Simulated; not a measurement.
# Simulated STM of Pt(100)-(2x1) missing row, part 2 of 3

Wanted: filled- and empty-state images of Pt(100)-(2x1) missing row.

Plane-wave DFT, r2SCAN, built-in PAW (the session's first sound run).

So far, work function, upper face (eV): step 2 (relaxation) 5.26.

### Step 3. Images and spectra

This step: plane-wave DFT, r2SCAN, built-in PAW; Tersoff-Hamann images.

In the Tersoff-Hamann model the current follows the density of the states between the Fermi level and the bias, at the tip's place. That density is a faint tail, so the mesh is dense, empty bands are added and converged tightly, and narrow windows give the spectrum.

Contents of input.yaml:

```yaml
crystal:
  lattice:
    - [5.5437171645, 0.0, 0.0]
    - [0.0, 2.7718585823, 0.0]
    - [0.0, 0.0, 22.88]
  atoms:
    - { symbol: Pt, position: [0.25, 0.5, 0.3715034965] }
    - { symbol: Pt, position: [0.75, 0.5, 0.3715034965] }
    - { symbol: Pt, position: [0.0, 0.0, 0.4571678322] }
    - { symbol: Pt, position: [0.5, 0.0, 0.4571678322] }
    - { symbol: Pt, position: [0.2630075393, 0.5, 0.5429728048] }
    - { symbol: Pt, position: [0.7369924607, 0.5, 0.5429728048] }
    - { symbol: Pt, position: [0.0, 0.0, 0.618616313] }
kpoints:
  mp_grid: { grid: [12, 22, 1] }
hamiltonian:
  xc: r2scan
scf:
  occupations: { method: fermi_dirac, width: 0.05 }
  convergence: { dr2_threshold: 1.0e-09 }
  n_extra_bands: 17
efield:
  axis: 3
  dipole_correction: true
  ramp_position: 0.97
  ramp_width: 0.06
output:
  band_densities:
    - { e_range: [-0.1, 0] }
    - { e_range: [-0.5, 0] }
    - { e_range: [-1.0, 0] }
    - { e_range: [0, 0.1] }
    - { e_range: [0, 0.5] }
    - { e_range: [0, 1.0] }
    - { e_range: [-2.0, -1.8] }
    - { e_range: [-1.8, -1.6] }
    - { e_range: [-1.6, -1.4] }
    - { e_range: [-1.4, -1.2] }
    - { e_range: [-1.2, -1.0] }
    - { e_range: [-1.0, -0.8] }
    - { e_range: [-0.8, -0.6] }
    - { e_range: [-0.6, -0.4] }
    - { e_range: [-0.4, -0.2] }
    - { e_range: [-0.2, 0.0] }
    - { e_range: [0.0, 0.2] }
    - { e_range: [0.2, 0.4] }
    - { e_range: [0.4, 0.6] }
    - { e_range: [0.6, 0.8] }
    - { e_range: [0.8, 1.0] }
    - { e_range: [1.0, 1.2] }
    - { e_range: [1.2, 1.4] }
    - { e_range: [1.4, 1.6] }
    - { e_range: [1.6, 1.8] }
    - { e_range: [1.8, 2.0] }
  band_residual_tolerance: 0.0001
  dos: { projected: true, e_range: [-5, 4] }
  write_potential: true
  write_density: true
  volumetric_format: npy
```

The run is started by

```sh
$ dft run input.yaml --threads 4 --pin off --max-ram 6144MiB --backend cpu --events-out ev --progress --plain --runs-dir out
```

Numbers of over 12 decimals in the logs are rounded to 6 here.

The log of the run:

```text
[...]
Crystal: 7 atoms, lattice volume = 351.583 Å³
Basis set: ecut = 500 eV, 8917 PW (Γ), exchange–correlation on 180×96×720 points (64 copies of the dense FFT grid, shifted against one another)
Bands: 80, of which v1, the nominal top of the filled ones, is band 63 counted from 1 (62 counted from 0)
Symmetry: 4 space group operations
[...]
k-points: 84 of 264
[...]
SCF iter   1: F=—  HF=-87753.425054 eV  |F-HF|=—  |Δ(HF+E_count)|=         —  Δρ=1.06e-2  dr2=7.89e-1  dr2_τ=9.95e-2  ethr=1.77e-3  p=0.025 e·Å  D=1.28e-2 V/Å  ΔV_dip=-0.29 eV  dr2_dipole=1.80e-1  V_vac-E_F(+/−)=5.33/5.63 eV  ⟨swp⟩=8.3  Hψ=29708  notcnv=0  defer=277
[...]
SCF iter  20: F=-87753.460782 eV  HF=-87753.460782 eV  |F-HF|=3.49e-10  |Δ(HF+E_count)|=  2.91e-11  Δρ=1.15e-7  dr2=2.04e-10  dr2_τ=6.41e-12  ethr=1.00e-12  p=0.040 e·Å  D=2.04e-2 V/Å  ΔV_dip=-0.47 eV  dr2_dipole=4.03e-12  V_vac-E_F(+/−)=5.24/5.71 eV  ⟨swp⟩=7.9  Hψ=18320  notcnv=0
SCF 1 converged in 20 iterations: F = -87753.460782 eV  dr2 = 2.04e-10
[...]
SCF converged after 20 iterations
[...]
Free energy (F): -87753.460782 eV
[...]
Internal energy: -87753.347124 eV  (E = F + TS)
E sigma→0 (E₀):  -87753.403953 eV
Entropy (-TS):   -0.113658 eV (-16.237 meV/atom)
Fermi energy:    3.074632 eV
Dipole field:    D = 0.020439 V/Å  (p = 0.039712 e·Å, saw-weighted, corrected)
Work function:   Φ+ = 5.2425 eV   Φ− = 5.7101 eV
[...]
--- Band table (eV; the first three rows and the last of 84) ---
  k-point 0: bands = [... 59 lower, 2.4580, 2.7265, 2.8303, 3.0789, 3.2381, 3.3101, 3.4032, 3.8564, ... 13 higher]
  k-point 1: bands = [... 59 lower, 2.5782, 2.6499, 2.6939, 3.0148, 3.1819, 3.1900, 3.3176, 4.1222, ... 13 higher]
  k-point 2: bands = [... 59 lower, 2.4502, 2.5111, 2.6909, 2.9260, 2.9600, 3.0671, 3.3791, 4.5455, ... 13 higher]
  k-point 83: bands = [... 59 lower, 3.0095, 3.1489, 3.2761, 3.3102, 5.7816, 5.8495, 6.0247, 6.1343, ... 13 higher]
--- Band densities, each state counted as filled ---
  window                                       electrons  max residual (eV)  cut levels
  e_range: [-0.1, 0]                            1.318182             1.7e-6           0
  e_range: [-0.5, 0]                            4.886364             2.4e-6           0
  e_range: [-1, 0]                             11.545455             2.6e-6           0
  e_range: [0, 0.1]                             1.727273             3.0e-6           0
  e_range: [0, 0.5]                             4.757576             9.9e-6           0
  e_range: [0, 1]                               6.007576             3.5e-5           0
  e_range: [-2, -1.8]                           1.818182             2.9e-6           0
  e_range: [-1.8, -1.6]                         2.393939             3.2e-6           0
  e_range: [-1.6, -1.4]                         2.098485             2.1e-6           0
  e_range: [-1.4, -1.2]                         1.856061             2.6e-6           0
  e_range: [-1.2, -1]                           2.409091             2.2e-6           0
  e_range: [-1, -0.8]                           2.522727             2.6e-6           0
  e_range: [-0.8, -0.6]                         2.856061             1.7e-6           0
  e_range: [-0.6, -0.4]                         2.219697             2.4e-6           0
  e_range: [-0.4, -0.2]                         1.712121             1.6e-6           0
  e_range: [-0.2, 0]                            2.234848             1.7e-6           0
  e_range: [0, 0.2]                             2.946970             7.2e-6           0
  e_range: [0.2, 0.4]                           1.393939             8.9e-6           0
  e_range: [0.4, 0.6]                           0.666667             3.5e-5           0
  e_range: [0.6, 0.8]                           0.500000             2.6e-5           0
  e_range: [0.8, 1]                             0.500000             2.6e-5           0
  e_range: [1, 1.2]                             0.340909             1.6e-5           0
  e_range: [1.2, 1.4]                           0.371212             1.3e-5           0
  e_range: [1.4, 1.6]                           0.530303             1.4e-5           0
  e_range: [1.6, 1.8]                           0.333333             1.4e-5           0
  e_range: [1.8, 2]                             0.537879             3.3e-5           0
```

The job ended after 4.1 min (4 threads of Arm Neoverse V2, shared host; peak memory 3.7 GiB; 16 min of CPU time).

Numbers from this step:

* energy at zero smearing: -87753.4040 eV
* work function, upper face: 5.242 eV
* work function, lower face: 5.710 eV
* dipole along the normal: 0.03971 e·Å
* decay constant at -0.1 V: 1.315 Å⁻¹
* decay constant at -0.5 V: 1.322 Å⁻¹
* decay constant at -1 V: 1.348 Å⁻¹
* decay constant at +0.1 V: 1.264 Å⁻¹
* decay constant at +0.5 V: 1.236 Å⁻¹
* decay constant at +1 V: 1.222 Å⁻¹
* step between the vacuum levels: -0.4676 eV

Tip height over the top atom over a1 and a2. Constant current at the density 2.589e-06 e/Å^3, sample bias +0.1 V.

Ten even steps from '0' (3.60 Å) to '9' (4.20 Å):
```
99998764320001245678999
99998764320001245678999
99988764320001245678999
99988764310001245678999
99988764310001235678999
99988754310001235678999
99987754310001235678999
99987654310001235678899
99987654310001235678899
99987654210001235678899
99987654210001235678899
99987654210001235678899
99987654210001235678899
99987654210001235678899
99987654310001235678899
99987654310001235678899
99987754310001235678999
99988754310001235678999
99988764310001235678999
99988764310001245678999
99988764320001245678999
99998764320001245678999
99998764320001245678999
99998764320001245678999
```
Columns: a1 from 0 to 0.978; rows upwards: a2 from 0 to 0.958.

Tip height over the top atom over a1 and a2. Constant current at the density 1.660e-05 e/Å^3, sample bias +1 V.

Ten even steps from '0' (3.53 Å) to '9' (4.21 Å):
```
99998764320001245678999
99998764320001245678999
99998764320001245678999
99998764320001245678999
99988764320001245678999
99988764310001245678999
99988764310001245678999
99988764310001245678999
99988764310001245678999
99988764310001245678999
99988764310001245678999
99988764310001235678999
99988764310001245678999
99988764310001245678999
99988764310001245678999
99988764310001245678999
99988764310001245678999
99988764310001245678999
99988764320001245678999
99998764320001245678999
99998764320001245678999
99998764320001245678999
99998764320001245678999
99998764320001245678999
```
Columns: a1 from 0 to 0.978; rows upwards: a2 from 0 to 0.958.

Tip height over the top atom over a1 and a2. Constant current at the density 1.262e-06 e/Å^3, sample bias -0.1 V.

Ten even steps from '_' (3.65 Å) to '@' (4.18 Å):
```
@@@@@@@@%%##**++--::..__....--==++##%%%%@@@@@@
@@@@@@@@%%##**++--::..__....--==++##%%%%@@@@@@
@@@@@@@@%%##**++--::..____..--==++**##%%@@@@@@
@@@@@@%%%%##**++--::..____..--==++**##%%@@@@@@
@@@@@@%%%%##**==--::..____..::==++**##%%@@@@@@
@@@@@@%%%%##**==--::..____..::==++**##%%@@@@@@
@@@@@@%%####**==--::______..::==++**##%%%%@@@@
@@@@@@%%##**++==--..______..::--++**##%%%%@@@@
@@@@%%%%##**++==--..______..::--++**##%%%%@@@@
@@@@%%%%##**++==--..______..::--++**##%%%%@@@@
@@@@%%%%##**++==--..______..::--++**##%%%%@@@@
@@@@%%%%##**++==--..______..::--++**##%%%%@@@@
@@@@%%%%##**++==--..______..::--++**##%%%%@@@@
@@@@%%%%##**++==--..______..::--++**##%%%%@@@@
@@@@%%%%##**++==--..______..::--++**##%%%%@@@@
@@@@@@%%##**++==--..______..::--++**##%%%%@@@@
@@@@@@%%####**==--::______..::==++**##%%%%@@@@
@@@@@@%%%%##**==--::..____..::==++**##%%@@@@@@
@@@@@@%%%%##**==--::..____..::==++**##%%@@@@@@
@@@@@@%%%%##**++--::..____..--==++**##%%@@@@@@
@@@@@@@@%%##**++--::..____..--==++**##%%@@@@@@
@@@@@@@@%%##**++--::..__....--==++##%%%%@@@@@@
@@@@@@@@%%##**++--::..__....--==++##%%%%@@@@@@
@@@@@@@@%%##**++--::..__....--==++##%%%%@@@@@@
```
Columns: a1 from 0 to 0.978; rows upwards: a2 from 0 to 0.958.

Tip height over the top atom over a1 and a2. Constant current at the density 1.237e-05 e/Å^3, sample bias -1 V.

Ten even steps from '0' (3.45 Å) to '9' (4.22 Å):
```
99998765321001345788999
99998765321001345788999
99998765320001245678999
99998765320001245678999
99998765320001245678999
99998765320001245678999
99988764320001245678999
99988764320001245678999
99988764320001245678999
99988764310001245678999
99988764310001245678999
99988764310001245678999
99988764310001245678999
99988764310001245678999
99988764320001245678999
99988764320001245678999
99988764320001245678999
99998765320001245678999
99998765320001245678999
99998765320001245678999
99998765320001245678999
99998765321001345788999
99998765321001345788999
99998765321001345788999
```
Columns: a1 from 0 to 0.978; rows upwards: a2 from 0 to 0.958.

Density over a1 and a2. Constant height 4 Å over the top atom, sample bias +0.1 V.

Ten even steps from '_' (1.12 × 1e-6 e/Å³) to '@' (4.44 × 1e-6 e/Å³):
```
@@@@@@%%**++--::..__________..::--==**##%%@@@@
@@@@@@##**++--::..__________..::--==++##%%@@@@
@@@@%%##**++--::..__________..::--==++##%%@@@@
@@@@%%##**++--::..__________..::--==++##%%@@@@
@@@@%%##**++--::..__________..::--==++##%%@@@@
@@@@%%##**==--::..__________....--==++**%%%%@@
@@@@%%##**==--::..__________....::==++**##%%@@
@@%%%%##**==--::..__________....::==++**##%%@@
%%%%%%##**==--::..__________....::==++**##%%%%
%%%%%%##++==--::..____________..::==++**##%%%%
%%%%####++==--::..____________..::==++**##%%%%
%%%%####++==--::..____________..::==++**##%%%%
%%%%####++==--::..____________..::==++**##%%%%
%%%%%%##++==--::..____________..::==++**##%%%%
%%%%%%##**==--::..__________....::==++**##%%%%
@@%%%%##**==--::..__________....::==++**##%%@@
@@@@%%##**==--::..__________....::==++**##%%@@
@@@@%%##**==--::..__________....--==++**%%%%@@
@@@@%%##**++--::..__________..::--==++##%%@@@@
@@@@%%##**++--::..__________..::--==++##%%@@@@
@@@@%%##**++--::..__________..::--==++##%%@@@@
@@@@@@##**++--::..__________..::--==++##%%@@@@
@@@@@@%%**++--::..__________..::--==**##%%@@@@
@@@@@@%%**++--::..__________..::--==**##%%@@@@
```
Columns: a1 from 0 to 0.978; rows upwards: a2 from 0 to 0.958.

Local density of states 4 A over the top atom against energy, zero at the Fermi level; values in e/(Å³ eV):

```csv
energy (eV),mean over the cell,over Pt (atom 7)
-1.90,1.5e-6,2.8e-6
-1.70,1.6e-6,3.8e-6
-1.50,4.7e-6,9.2e-6
-1.30,3.7e-6,6.1e-6
-1.10,6.0e-6,1.1e-5
-0.90,1.1e-5,2.3e-5
-0.70,2.2e-5,4.6e-5
-0.50,7.8e-6,1.4e-5
-0.30,8.8e-6,1.4e-5
-0.10,1.2e-5,2.1e-5
-0.05,1.3e-5,2.1e-5
0.05,2.6e-5,4.4e-5
0.10,2.8e-5,4.6e-5
0.30,1.3e-5,2.3e-5
0.50,1.5e-5,2.6e-5
0.70,1.3e-5,2.3e-5
0.90,1.4e-5,2.6e-5
1.10,2.0e-5,3.1e-5
1.30,3.4e-5,5.4e-5
1.50,4.7e-5,7.7e-5
1.70,3.9e-5,7.0e-5
1.90,6.5e-5,1.0e-4
```

States from -0.1 to 0 eV. Table of planar mean of the window's density by height over the top atom:

```csv
height over the top atom (Å),planar mean of the window's density (e/Å³)
1.50,8.4e-4
1.75,4.5e-4
2.00,2.4e-4
2.25,1.2e-4
2.50,6.5e-5
2.75,3.4e-5
3.00,1.8e-5
3.25,9.1e-6
3.50,4.7e-6
3.75,2.4e-6
4.00,1.3e-6
4.25,6.5e-7
4.50,3.4e-7
4.75,1.8e-7
5.00,9.2e-8
5.25,4.8e-8
5.50,2.5e-8
5.75,1.3e-8
6.00,6.8e-9
6.25,3.5e-9
6.50,1.9e-9
6.75,9.8e-10
7.00,5.1e-10
```

Projected DOS per atom over height of the atomic layer and energy from the Fermi level. Layers: Pt2 Pt2 Pt2 Pt from below.

Values in states/eV, 22 rows by 4 columns, each cell a mean:
```
0.14 0.16 0.20 0.12
0.14 0.17 0.20 0.13
0.17 0.20 0.22 0.17
0.19 0.21 0.21 0.18
0.19 0.27 0.19 0.24
0.24 0.24 0.23 0.30
0.25 0.25 0.23 0.30
0.35 0.25 0.24 0.32
0.57 0.50 0.60 0.58
1.63 1.80 1.81 1.95
1.28 1.26 1.21 1.39
2.35 1.56 1.59 2.26
2.12 1.27 1.22 1.78
2.00 1.03 1.29 2.16
2.00 1.11 1.31 1.99
2.10 1.06 1.19 2.03
1.76 1.27 1.24 2.43
1.76 1.50 1.51 1.83
1.51 1.46 1.76 1.18
1.11 1.12 1.74 1.03
1.38 1.50 1.99 2.22
0.98 1.16 1.32 0.70
```
Columns: height of the atomic layer (Å) from 8.5 to 14.2 (not evenly spaced); rows upwards: energy from the Fermi level (eV) from -4.97 to 3.92.

Band density in the ca plane at fractional y = 0.500, with atoms of Pt within 0.2 Å of it.

Ten steps, logarithmic in the rise over the least value, from '0' (0.000 Å⁻³) to '9' (0.076 Å⁻³), each cell a mean:
```
00000000000123443100110123331122221100000000
00000000001246876410000257764223321100000000
00000000001357988630001477986212221000000000
00000000002367898730002689996311111000000000
00000000001357898620002699875210000000000000
00000000001245687411111478764200000000000000
00000000001223344211211134432100000000000000
00000000001122222112221122222100000000000000
00000000001234566311111356653200000000000000
00000000001356798520112589775200000000000000
00000000002367898730002699986311110000000000
00000000001357898730002578996312221000000000
00000000001247886520000367875223321100000000
00000000001234664200000145542123321100000000
00000000000122222001110012211122221100000000
```
Columns run along c (16.0 Å, from fractional 0.14 to 0.84 of the cell), rows up along a (5.5 Å). Atoms in or near the plane, at fractional coordinates: Pt at (0.37, 0.25), Pt at (0.37, 0.75), Pt at (0.54, 0.26), Pt at (0.54, 0.74).

Band density in the ca plane at fractional y = 0.500, with atoms of Pt within 0.2 Å of it.

Values in Å⁻³, 8 rows by 16 columns, each cell a mean:
```
0.00 0.00 0.00 0.00 0.01 0.04 0.01 0.01 0.01 0.05 0.01 0.01 0.01 0.00 0.00 0.00
0.00 0.00 0.00 0.00 0.05 0.17 0.07 0.00 0.04 0.19 0.05 0.01 0.00 0.00 0.00 0.00
0.00 0.00 0.00 0.00 0.05 0.13 0.04 0.00 0.05 0.18 0.04 0.00 0.00 0.00 0.00 0.00
0.00 0.00 0.00 0.00 0.01 0.02 0.01 0.01 0.01 0.03 0.01 0.00 0.00 0.00 0.00 0.00
0.00 0.00 0.00 0.00 0.02 0.04 0.01 0.00 0.02 0.07 0.02 0.00 0.00 0.00 0.00 0.00
0.00 0.00 0.00 0.00 0.06 0.17 0.06 0.00 0.06 0.20 0.05 0.00 0.00 0.00 0.00 0.00
0.00 0.00 0.00 0.00 0.04 0.13 0.06 0.00 0.03 0.15 0.04 0.01 0.00 0.00 0.00 0.00
0.00 0.00 0.00 0.00 0.01 0.02 0.01 0.01 0.01 0.02 0.01 0.01 0.01 0.00 0.00 0.00
```
Columns run along c (16.0 Å, from fractional 0.14 to 0.84 of the cell), rows up along a (5.5 Å). Atoms in or near the plane, at fractional coordinates: Pt at (0.37, 0.25), Pt at (0.37, 0.75), Pt at (0.54, 0.26), Pt at (0.54, 0.74).

Band density in the ca plane at fractional y = 0.500, with atoms of Pt within 0.2 Å of it.

Ten steps, logarithmic in the rise over the least value, from '0' (0.00 Å⁻³) to '9' (0.70 Å⁻³), each cell a mean:
```
00000000001234443212221134532223332100000000
00000000001356776521221357763223322100000000
00000000012468989741102588985322221100000000
00000000012479999851003699987421111000000000
00000000012468889741012589887421100000000000
00000000012356777521111468775321000000000000
00000000001234443212221235443210000000000000
00000000001233332112221122333210000000000000
00000000001345555311211357654310000000000000
00000000012467888631112579886421000000000000
00000000012479999851003689997421110000000000
00000000012479999841002699986322211000000000
00000000002357888631111468874222321100000000
00000000001245555311221145652223332100000000
00000000001233322112222123321233332100000000
```
Columns run along c (16.0 Å, from fractional 0.14 to 0.84 of the cell), rows up along a (5.5 Å). Atoms in or near the plane, at fractional coordinates: Pt at (0.37, 0.25), Pt at (0.37, 0.75), Pt at (0.54, 0.26), Pt at (0.54, 0.74).

By hand: a state at energy E under a flat barrier decays with κ = 0.512 √(barrier in eV) Å⁻¹. For the window at +0.1 V the mean barrier is 5.24 − (+0.05) = 5.19 eV, so κ = 1.17 Å⁻¹ for states at the zone centre; the fit gives 1.26 Å⁻¹. It is larger, as for states with momentum along the surface, which decay faster.

Over the biases and setpoints the corrugation runs from 0.52 to 0.77 Å.

(Continued in part 3 of 3.)

[Logs are printed without paths, hosts, clocks, repeated set-up lines and the standing remarks that a program may print on its own settings, such as how far it seeks lower states.]

[Hosts, paths, dates, database ids (printed as entryN), source tags and the programs' standing remarks are cut or masked in the printed files.]
